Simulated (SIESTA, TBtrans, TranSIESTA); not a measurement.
# Green-function transport: 13 atomic layers of ZnS(001), S-terminated, between Fe(100) leads, part 2 of 3

How much does the conductance of 13 atomic layers of ZnS(001), S-terminated, between Fe(100) leads change when one lead's moments are turned? The current runs along the third cell vector; the first and last atoms are layers of the leads.

SIESTA 5.4.2, TranSIESTA 5.4.2 and TBtrans 5.4.2; PBE, numerical atomic orbitals (SZP), PseudoDojo norm-conserving files converted to PSML; Green functions with half-infinite leads (the session's first sound run).

So far. Step 2 (The electrode): SIESTA lists orbital radii in bohr. The longest on the lead's atoms, 6.58 bohr, is 3.48 Å, so two such orbitals overlap up to 6.96 Å; the nearest atoms of layers two apart are 10.11 Å apart. The projectors of the pseudopotentials let the Hamiltonian reach a little farther than the overlap. Step 3 (The junction at zero bias, case parallel): The open region is not held to a fixed charge; it ends 0.0014 electron under neutrality, which is small.

### 4. T(E) at 0 V, case parallel

This step: PBE, numerical atomic orbitals (SZP), PseudoDojo norm-conserving files converted to PSML; open system by non-equilibrium Green functions (TBtrans 5.4.2).

T(E) comes from the Green function of the saved Hamiltonian with both leads attached, energy by energy.

File TBT.fdf:

```
TS.Voltage 0 eV
%block TBT.k
  8 0 0 0.0
  0 8 0 0.0
  0 0 1 0.0
%endblock TBT.k
%block TBT.Contour.line
  from -1.02 eV to 1.02 eV
  delta 0.04 eV
  method mid-rule
%endblock TBT.Contour.line
TBT.T.Bulk true
TBT.DOS.Gf true
TBT.T.Eig 3
TBT.Elecs.Eta 0.0001 eV
%include DEV.fdf
```

Launch:

```
OMP_NUM_THREADS=1 mpirun -n 4 tbtrans TBT.fdf > parallel.tbt0.out
```

Run time: 5.9 min. Hardware: 4 MPI ranks of Arm Neoverse V1, shared host; peak memory 0.27 GiB.

Numbers from this step:

* transmission of spin up: 1.18e-5
* transmission of spin down: 5.12e-5
* open channels, spin up: 4.306
* open channels, spin down: 1.467
* conductance: 1.88e-5 G₀
* conductance per area: 9.07e9 S/m²

Each spin. The transmission by energy, zero at the Fermi level:

| energy (eV) | up | down |
| --- | --- | --- |
| -1.000 | 1.4e-5 | 1.0e-5 |
| -0.960 | 2.9e-5 | 8.3e-6 |
| -0.880 | 1.7e-5 | 7.4e-6 |
| -0.840 | 2.4e-5 | 7.0e-6 |
| -0.800 | 2.1e-5 | 6.9e-6 |
| -0.720 | 1.9e-5 | 7.6e-6 |
| -0.680 | 1.8e-5 | 8.1e-6 |
| -0.640 | 1.6e-5 | 8.3e-6 |
| -0.560 | 1.5e-5 | 8.3e-6 |
| -0.520 | 1.5e-5 | 7.0e-6 |
| -0.440 | 1.2e-5 | 5.5e-6 |
| -0.400 | 1.2e-5 | 7.0e-6 |
| -0.360 | 1.1e-5 | 1.2e-5 |
| -0.320 | 2.2e-4 | 8.8e-6 |
| -0.280 | 1.1e-5 | 7.9e-6 |
| -0.240 | 1.2e-5 | 1.4e-5 |
| -0.200 | 1.6e-5 | 6.1e-6 |
| -0.120 | 2.7e-5 | 3.8e-6 |
| -0.080 | 2.5e-5 | 6.6e-6 |
| -0.040 | 1.4e-5 | 4.2e-6 |
| 0.000 | 1.2e-5 | 5.1e-5 |
| 0.040 | 1.2e-5 | 1.4e-5 |
| 0.080 | 1.2e-5 | 5.4e-5 |
| 0.120 | 1.1e-5 | 1.4e-5 |
| 0.200 | 1.3e-5 | 3.4e-5 |
| 0.240 | 1.3e-5 | 1.9e-5 |
| 0.280 | 1.2e-5 | 1.7e-5 |
| 0.360 | 1.4e-5 | 0.00114 |
| 0.400 | 1.5e-5 | 3.0e-4 |
| 0.440 | 1.6e-5 | 3.2e-5 |
| 0.520 | 1.8e-5 | 4.3e-6 |
| 0.560 | 1.9e-5 | 1.7e-6 |
| 0.640 | 2.3e-5 | 1.4e-6 |
| 0.680 | 2.5e-5 | 3.8e-6 |
| 0.720 | 2.8e-5 | 6.5e-6 |
| 0.800 | 4.3e-5 | 2.4e-6 |
| 0.840 | 4.5e-5 | 1.1e-6 |
| 0.880 | 5.0e-5 | 1.1e-6 |
| 0.960 | 7.3e-5 | 3.0e-6 |
| 1.000 | 9.1e-5 | 4.0e-6 |

At the mean Fermi level; k in fractions of b1, b2. Transmission by k, spin up:

| k1 | k2 | weight | t |
| --- | --- | --- | --- |
| -0.375 | 0 | 0.03125 | 3.45e-5 |
| -0.25 | 0 | 0.03125 | 3.71e-5 |
| -0.125 | 0 | 0.03125 | 1.04e-5 |
| 0 | 0 | 0.01562 | 2.70e-4 |
| 0.5 | 0 | 0.01562 | 2.57e-5 |
| -0.375 | 0.125 | 0.03125 | 1.90e-6 |
| -0.25 | 0.125 | 0.03125 | 7.63e-7 |
| -0.125 | 0.125 | 0.03125 | 6.23e-6 |
| 0 | 0.125 | 0.03125 | 1.04e-5 |
| 0.125 | 0.125 | 0.03125 | 6.23e-6 |
| 0.25 | 0.125 | 0.03125 | 7.63e-7 |
| 0.375 | 0.125 | 0.03125 | 1.90e-6 |
| 0.5 | 0.125 | 0.03125 | 1.60e-6 |
| -0.375 | 0.25 | 0.03125 | 2.75e-7 |
| -0.25 | 0.25 | 0.03125 | 3.12e-7 |
| -0.125 | 0.25 | 0.03125 | 7.74e-7 |
| 0 | 0.25 | 0.03125 | 3.69e-5 |
| 0.125 | 0.25 | 0.03125 | 7.74e-7 |
| 0.25 | 0.25 | 0.03125 | 3.12e-7 |
| 0.375 | 0.25 | 0.03125 | 2.75e-7 |
| 0.5 | 0.25 | 0.03125 | 2.39e-7 |
| -0.375 | 0.375 | 0.03125 | 6.10e-6 |
| -0.25 | 0.375 | 0.03125 | 2.77e-7 |
| -0.125 | 0.375 | 0.03125 | 1.91e-6 |
| 0 | 0.375 | 0.03125 | 3.47e-5 |
| 0.125 | 0.375 | 0.03125 | 1.91e-6 |
| 0.25 | 0.375 | 0.03125 | 2.77e-7 |
| 0.375 | 0.375 | 0.03125 | 6.10e-6 |
| 0.5 | 0.375 | 0.03125 | 1.64e-6 |
| -0.375 | 0.5 | 0.03125 | 1.65e-6 |
| -0.25 | 0.5 | 0.03125 | 2.51e-7 |
| -0.125 | 0.5 | 0.03125 | 1.64e-6 |
| 0 | 0.5 | 0.01562 | 2.55e-5 |
| 0.5 | 0.5 | 0.01562 | 1.81e-5 |

Mulliken DOS an atom, spin up over height of the atomic layer and energy from the Fermi level.

log10 of the mean of each cell in states/eV. Values, 12 rows by 16 columns:
```
-0.8 -0.9 -1.2 -1.6 -2.1 -2.6 -3.0 -3.3 -3.1 -2.6 -2.1 -1.6 -1.2 -1.0 -0.8 -0.8
-0.8 -0.9 -1.2 -1.6 -2.1 -2.6 -3.1 -3.4 -3.2 -2.7 -2.2 -1.7 -1.3 -0.9 -0.8 -0.8
-0.8 -0.9 -1.2 -1.7 -2.2 -2.7 -3.2 -3.5 -3.3 -2.8 -2.2 -1.8 -1.3 -0.9 -0.8 -0.8
-0.7 -0.9 -1.2 -1.8 -2.2 -2.8 -3.3 -3.5 -3.3 -2.8 -2.3 -1.8 -1.3 -0.9 -0.8 -0.7
-0.5 -0.8 -1.2 -1.8 -2.2 -2.8 -3.3 -3.5 -3.4 -2.8 -2.3 -1.8 -1.2 -0.8 -0.6 -0.4
-0.3 -0.7 -1.1 -1.7 -2.1 -2.7 -3.2 -3.4 -3.3 -2.7 -2.2 -1.7 -1.1 -0.7 -0.4 -0.2
-0.2 -0.5 -1.0 -1.7 -2.1 -2.7 -3.2 -3.5 -3.3 -2.7 -2.2 -1.7 -1.1 -0.5 -0.2 -0.1
-0.1 -0.4 -1.0 -1.5 -1.9 -2.5 -3.0 -3.3 -3.3 -2.7 -2.2 -1.7 -1.1 -0.5 -0.2 -0.1
-0.1 -0.4 -1.0 -1.7 -2.1 -2.8 -3.3 -3.5 -3.4 -2.8 -2.2 -1.7 -1.0 -0.4 -0.1 -0.2
-0.1 -0.3 -0.9 -1.7 -2.1 -2.7 -3.2 -3.4 -3.3 -2.7 -2.2 -1.7 -1.0 -0.4 -0.1 -0.1
 0.1 -0.2 -0.8 -1.6 -2.0 -2.6 -3.0 -3.3 -3.2 -2.6 -2.1 -1.6 -0.9 -0.2  0.1  0.0
 0.3  0.0 -0.8 -1.6 -1.9 -2.5 -3.0 -3.2 -3.2 -2.6 -2.0 -1.6 -0.9 -0.2  0.3  0.3
```
Columns: height of the atomic layer (Å) from 9.20 to 32.1; rows upwards: energy from the Fermi level (eV) from -1 to 1.

At the mean Fermi level; k in fractions of b1, b2. Transmission by k, spin down:

| k1 | k2 | weight | t |
| --- | --- | --- | --- |
| -0.375 | 0 | 0.03125 | 1.42e-5 |
| -0.25 | 0 | 0.03125 | 2.86e-6 |
| -0.125 | 0 | 0.03125 | 3.69e-7 |
| 0 | 0 | 0.01562 | 1.11e-6 |
| 0.5 | 0 | 0.01562 | 1.84e-12 |
| -0.375 | 0.125 | 0.03125 | 3.51e-4 |
| -0.25 | 0.125 | 0.03125 | 1.59e-6 |
| -0.125 | 0.125 | 0.03125 | 1.88e-7 |
| 0 | 0.125 | 0.03125 | 4.65e-7 |
| 0.125 | 0.125 | 0.03125 | 1.88e-7 |
| 0.25 | 0.125 | 0.03125 | 1.59e-6 |
| 0.375 | 0.125 | 0.03125 | 3.51e-4 |
| 0.5 | 0.125 | 0.03125 | 4.06e-13 |
| -0.375 | 0.25 | 0.03125 | 7.35e-5 |
| -0.25 | 0.25 | 0.03125 | 4.12e-5 |
| -0.125 | 0.25 | 0.03125 | 1.69e-6 |
| 0 | 0.25 | 0.03125 | 2.83e-6 |
| 0.125 | 0.25 | 0.03125 | 1.69e-6 |
| 0.25 | 0.25 | 0.03125 | 4.12e-5 |
| 0.375 | 0.25 | 0.03125 | 7.35e-5 |
| 0.5 | 0.25 | 0.03125 | 1.46e-12 |
| -0.375 | 0.375 | 0.03125 | 1.25e-6 |
| -0.25 | 0.375 | 0.03125 | 7.17e-5 |
| -0.125 | 0.375 | 0.03125 | 1.91e-4 |
| 0 | 0.375 | 0.03125 | 1.39e-5 |
| 0.125 | 0.375 | 0.03125 | 1.91e-4 |
| 0.25 | 0.375 | 0.03125 | 7.17e-5 |
| 0.375 | 0.375 | 0.03125 | 1.25e-6 |
| 0.5 | 0.375 | 0.03125 | 5.62e-5 |
| -0.375 | 0.5 | 0.03125 | 8.07e-5 |
| -0.25 | 0.5 | 0.03125 | 1.08e-12 |
| -0.125 | 0.5 | 0.03125 | 3.38e-13 |
| 0 | 0.5 | 0.01562 | 2.29e-12 |
| 0.5 | 0.5 | 0.01562 | 1.29e-6 |

Mulliken DOS an atom, spin down over height of the atomic layer and energy from the Fermi level.

log10 of the mean of each cell in states/eV. Values, 12 rows by 16 columns:
```
-0.4 -0.4 -1.6 -2.0 -2.6 -3.1 -3.4 -3.7 -3.5 -3.2 -2.6 -2.1 -1.6 -0.4 -0.4 -0.2
-0.7 -0.5 -1.7 -2.2 -2.8 -3.3 -3.8 -4.0 -3.9 -3.3 -2.8 -2.2 -1.7 -0.5 -0.6 -0.5
-0.8 -0.4 -1.5 -1.9 -2.5 -3.1 -3.5 -3.8 -3.6 -3.1 -2.6 -2.0 -1.5 -0.5 -0.7 -0.5
-0.7 -0.3 -1.1 -1.4 -2.0 -2.5 -3.0 -3.3 -3.1 -2.6 -2.1 -1.4 -1.1 -0.4 -0.6 -0.6
-0.6 -0.2 -0.9 -1.3 -2.0 -2.6 -3.1 -3.4 -3.2 -2.6 -2.1 -1.4 -1.0 -0.3 -0.5 -0.8
-0.2  0.1 -0.8 -1.3 -1.9 -2.5 -3.0 -3.4 -3.1 -2.6 -2.1 -1.4 -0.9  0.0 -0.3 -0.6
-0.3 -0.1 -1.1 -1.6 -2.2 -2.8 -3.3 -3.6 -3.4 -2.9 -2.3 -1.7 -1.2 -0.2 -0.3 -0.7
-0.3 -0.2 -0.9 -1.4 -2.1 -2.7 -3.2 -3.5 -3.3 -2.7 -2.2 -1.4 -0.9 -0.3 -0.2 -0.4
-0.3 -0.3 -0.9 -1.4 -2.0 -2.7 -3.2 -3.5 -3.3 -2.7 -2.1 -1.5 -1.0 -0.3 -0.2 -0.2
-0.2 -0.3 -1.1 -1.6 -2.1 -2.8 -3.3 -3.5 -3.4 -2.8 -2.2 -1.6 -1.1 -0.3 -0.2 -0.1
-0.1 -0.2 -1.1 -1.6 -2.1 -2.7 -3.2 -3.5 -3.4 -2.7 -2.2 -1.6 -1.1 -0.3 -0.1  0.0
 0.0 -0.2 -1.2 -1.7 -2.1 -2.7 -3.2 -3.5 -3.4 -2.7 -2.2 -1.7 -1.2 -0.3  0.0  0.1
```
Columns: height of the atomic layer (Å) from 9.20 to 32.1; rows upwards: energy from the Fermi level (eV) from -1 to 1.

Each spin. The open channels of the lead by energy, zero at the Fermi level:

| energy (eV) | up | down |
| --- | --- | --- |
| -1.000 | 5.59 | 5.60 |
| -0.920 | 5.09 | 5.21 |
| -0.800 | 5.46 | 4.73 |
| -0.720 | 5.09 | 4.41 |
| -0.600 | 4.90 | 3.98 |
| -0.520 | 4.65 | 3.54 |
| -0.440 | 4.28 | 2.47 |
| -0.320 | 4.34 | 2.03 |
| -0.240 | 4.46 | 1.53 |
| -0.160 | 4.53 | 1.53 |
| -0.040 | 3.93 | 1.59 |
| 0.000 | 4.31 | 1.47 |
| 0.040 | 3.93 | 1.37 |
| 0.160 | 3.87 | 1.25 |
| 0.240 | 3.07 | 1.25 |
| 0.320 | 2.51 | 1.50 |
| 0.440 | 2.26 | 2.00 |
| 0.520 | 2.17 | 2.06 |
| 0.600 | 2.17 | 2.31 |
| 0.720 | 2.23 | 2.12 |
| 0.800 | 2.23 | 2.62 |
| 0.920 | 2.36 | 3.99 |
| 1.000 | 2.36 | 4.12 |

Each spin; device region. The density of states by energy, zero at the Fermi level; read off at these points; values in states/eV:

| energy (eV) | up | down |
| --- | --- | --- |
| -1.000 | 18.9 | 10.5 |
| -0.960 | 20.6 | 10.2 |
| -0.920 | 16.4 | 9.46 |
| -0.800 | 10.9 | 9.61 |
| -0.720 | 8.96 | 8.33 |
| -0.600 | 7.62 | 6.92 |
| -0.520 | 7.32 | 6.25 |
| -0.440 | 6.86 | 5.38 |
| -0.320 | 8.52 | 4.93 |
| -0.240 | 6.70 | 8.12 |
| -0.160 | 7.41 | 7.21 |
| -0.040 | 5.36 | 4.61 |
| 0.000 | 5.18 | 11.8 |
| 0.040 | 4.87 | 10.0 |
| 0.160 | 4.07 | 4.49 |
| 0.240 | 2.97 | 4.75 |
| 0.320 | 2.36 | 3.45 |
| 0.440 | 1.87 | 3.72 |
| 0.520 | 1.75 | 3.94 |
| 0.600 | 1.72 | 3.23 |
| 0.720 | 1.79 | 3.47 |
| 0.800 | 2.02 | 3.24 |
| 0.920 | 1.77 | 4.78 |
| 1.000 | 1.75 | 6.31 |

Eigenchannel transmission against energy, zero at the Fermi level:

| energy (eV) | channel 1 up | channel 2 up | channel 3 up | channel 1 down | channel 2 down | channel 3 down |
| --- | --- | --- | --- | --- | --- | --- |
| -1.000 | 1.2e-5 | 2.2e-6 | 8.6e-8 | 9.2e-6 | 6.5e-7 | 1.2e-7 |
| -0.920 | 2.3e-5 | 2.7e-6 | 8.2e-8 | 6.7e-6 | 6.7e-7 | 1.1e-7 |
| -0.840 | 2.2e-5 | 1.7e-6 | 2.6e-7 | 6.4e-6 | 5.5e-7 | 5.6e-8 |
| -0.760 | 1.8e-5 | 1.4e-6 | 2.2e-7 | 6.7e-6 | 4.4e-7 | 6.5e-8 |
| -0.680 | 1.7e-5 | 1.0e-6 | 1.8e-7 | 7.7e-6 | 3.9e-7 | 7.6e-8 |
| -0.600 | 1.4e-5 | 9.8e-7 | 1.3e-7 | 8.9e-6 | 3.2e-7 | 8.3e-8 |
| -0.520 | 1.4e-5 | 7.4e-7 | 1.0e-7 | 6.7e-6 | 2.8e-7 | 5.5e-8 |
| -0.440 | 1.1e-5 | 7.2e-7 | 7.2e-8 | 5.4e-6 | 1.2e-7 | 4.0e-8 |
| -0.360 | 1.0e-5 | 7.5e-7 | 5.7e-8 | 1.2e-5 | 6.0e-8 | 2.9e-8 |
| -0.280 | 9.6e-6 | 8.7e-7 | 5.2e-8 | 7.6e-6 | 3.3e-7 | 7.5e-9 |
| -0.200 | 1.5e-5 | 6.7e-7 | 3.9e-8 | 6.1e-6 | 1.9e-8 | 4.0e-9 |
| -0.120 | 2.6e-5 | 7.1e-7 | 2.6e-8 | 3.7e-6 | 3.7e-8 | 6.9e-9 |
| -0.040 | 1.3e-5 | 8.1e-7 | 1.8e-8 | 4.2e-6 | 2.3e-8 | 1.3e-8 |
| 0.000 | 1.1e-5 | 1.0e-6 | 1.5e-8 | 5.1e-5 | 4.9e-8 | 4.9e-9 |
| 0.040 | 1.1e-5 | 1.1e-6 | 1.4e-8 | 1.4e-5 | 7.5e-9 | 5.5e-10 |
| 0.120 | 1.0e-5 | 1.3e-6 | 1.4e-8 | 1.4e-5 | 2.1e-9 | 4.7e-10 |
| 0.200 | 1.1e-5 | 1.4e-6 | 6.7e-9 | 3.4e-5 | 4.7e-9 | 5.0e-10 |
| 0.280 | 1.0e-5 | 1.6e-6 | 6.5e-9 | 1.7e-5 | 7.5e-9 | 5.3e-10 |
| 0.360 | 1.2e-5 | 2.0e-6 | 1.7e-8 | 0.00114 | 1.4e-8 | 7.2e-10 |
| 0.440 | 1.3e-5 | 2.4e-6 | 1.3e-8 | 3.2e-5 | 3.0e-8 | 1.8e-9 |
| 0.520 | 1.5e-5 | 2.6e-6 | 1.2e-8 | 4.3e-6 | 1.1e-8 | 3.8e-9 |
| 0.600 | 1.8e-5 | 2.9e-6 | 1.2e-8 | 1.3e-6 | 2.4e-8 | 7.1e-9 |
| 0.680 | 2.2e-5 | 3.1e-6 | 1.1e-8 | 3.7e-6 | 3.2e-8 | 8.7e-9 |
| 0.760 | 3.0e-5 | 3.8e-6 | 1.2e-8 | 5.2e-6 | 3.9e-8 | 9.9e-9 |
| 0.840 | 4.0e-5 | 4.3e-6 | 1.2e-8 | 1.0e-6 | 5.2e-8 | 1.5e-8 |
| 0.920 | 5.5e-5 | 4.8e-6 | 5.0e-8 | 1.7e-6 | 7.7e-8 | 2.5e-8 |
| 1.000 | 8.5e-5 | 5.6e-6 | 5.3e-8 | 3.8e-6 | 1.6e-7 | 3.5e-8 |

The conductance is 1.9e-5 G0. That is a thermal mean; T at the Fermi level itself gives 3.2e-5 G0, and T(E) is not smooth near it. One point of the energy grid, at -0.00 eV, carries about 57 % of the thermally weighted sum, so the grid doesn't resolve T(E) there and the value is uncertain. By hand: With G0 = 2e²/h = 77.48 µS, G = 1.9e-5 × 77.48 µS = 0.00145 µS, a resistance of 688 MΩ a cell. Per area that is a resistance of 110 Ω µm². The largest transmission for spin up lies at normal incidence, 2.7e-4. The largest transmission for spin down lies at k = (-0.38, 0.12), 3.5e-4.

### 5. The second electrode, moments turned, case antiparallel

This step: PBE, numerical atomic orbitals (SZP), PseudoDojo norm-conserving files converted to PSML; periodic bulk run (SIESTA 5.4.2).

System of this step: principal layer of the right lead, moments turned. The cell holds 12 atoms: 12 Fe. Its edges and angles: a = 4.002 Å, b = 4.002 Å, c = 8.490 Å, α = 90.0°, β = 90.0°, γ = 90.0°. The structure's axis is c.

With opposed moments the two leads differ, so the upper one needs an electrode run of its own, started with the moments turned.

File ELECR.fdf:

```
SystemLabel ELECR
NumberOfAtoms 12
NumberOfSpecies 3
%block ChemicalSpeciesLabel
  1 26 Fe
  2 16 S
  3 30 Zn
%endblock ChemicalSpeciesLabel
LatticeConstant 1.0 Ang
%block LatticeVectors
  4.002224 0.000000 0.000000
  0.000000 4.002224 0.000000
  0.000000 0.000000 8.490000
%endblock LatticeVectors
AtomicCoordinatesFormat Ang
%block AtomicCoordinatesAndAtomicSpecies
  0.000000 0.000000 0.707500 1
  2.001112 2.001112 0.707500 1
  2.001112 0.000000 2.122500 1
  0.000000 2.001112 2.122500 1
  0.000000 0.000000 3.537500 1
  2.001112 2.001112 3.537500 1
  2.001112 0.000000 4.952500 1
  0.000000 2.001112 4.952500 1
  0.000000 0.000000 6.367500 1
  2.001112 2.001112 6.367500 1
  2.001112 0.000000 7.782500 1
  0.000000 2.001112 7.782500 1
%endblock AtomicCoordinatesAndAtomicSpecies
%block DM.InitSpin
  1 -2.50
  2 -2.50
  3 -2.50
  4 -2.50
  5 -2.50
  6 -2.50
  7 -2.50
  8 -2.50
  9 -2.50
  10 -2.50
  11 -2.50
  12 -2.50
%endblock DM.InitSpin
XC.Functional GGA
XC.Authors PBE
PAO.BasisSize SZP
PAO.EnergyShift 0.01 Ry
PAO.SplitNorm 0.15
Mesh.Cutoff 300 Ry
ElectronicTemperature 300 K
Spin polarized
MaxSCFIterations 200
SCF.MustConverge true
SCF.DM.Tolerance 0.0001
SCF.H.Tolerance 0.001 eV
SCF.Mixer.Method Pulay
SCF.Mixer.Weight 0.05
SCF.Mixer.History 10
WriteMullikenPop 1
%block kgrid.MonkhorstPack
  6 0 0 0.0
  0 6 0 0.0
  0 0 12 0.0
%endblock kgrid.MonkhorstPack
Diag.ParallelOverK true
TS.HS.Save true
TS.DE.Save true
```

Launch:

```
OMP_NUM_THREADS=1 mpirun -n 4 siesta ELECR.fdf > antiparallel.lead2.out
```

Run time: 55 s. Hardware: 4 MPI ranks; peak memory 0.85 GiB.

This step gave:

- orbitals: 156

Mulliken moment by atom:

| atom | Mulliken moment (μB) |
| --- | --- |
| Fe1 | -2.14 |
| Fe2 | -2.14 |
| Fe3 | -2.14 |
| Fe4 | -2.14 |
| Fe5 | -2.14 |
| Fe6 | -2.14 |
| Fe7 | -2.14 |
| Fe8 | -2.14 |
| Fe9 | -2.14 |
| Fe10 | -2.14 |
| Fe11 | -2.14 |
| Fe12 | -2.14 |

(Continued in part 3 of 3.)

[Logs are printed without paths, hosts, clocks, repeated set-up lines and the standing remarks that a program may print on its own settings, such as how far it seeks lower states.]

[Hosts, paths, dates, database ids (printed as entryN), source tags and the programs' standing remarks are cut or masked in the printed files.]
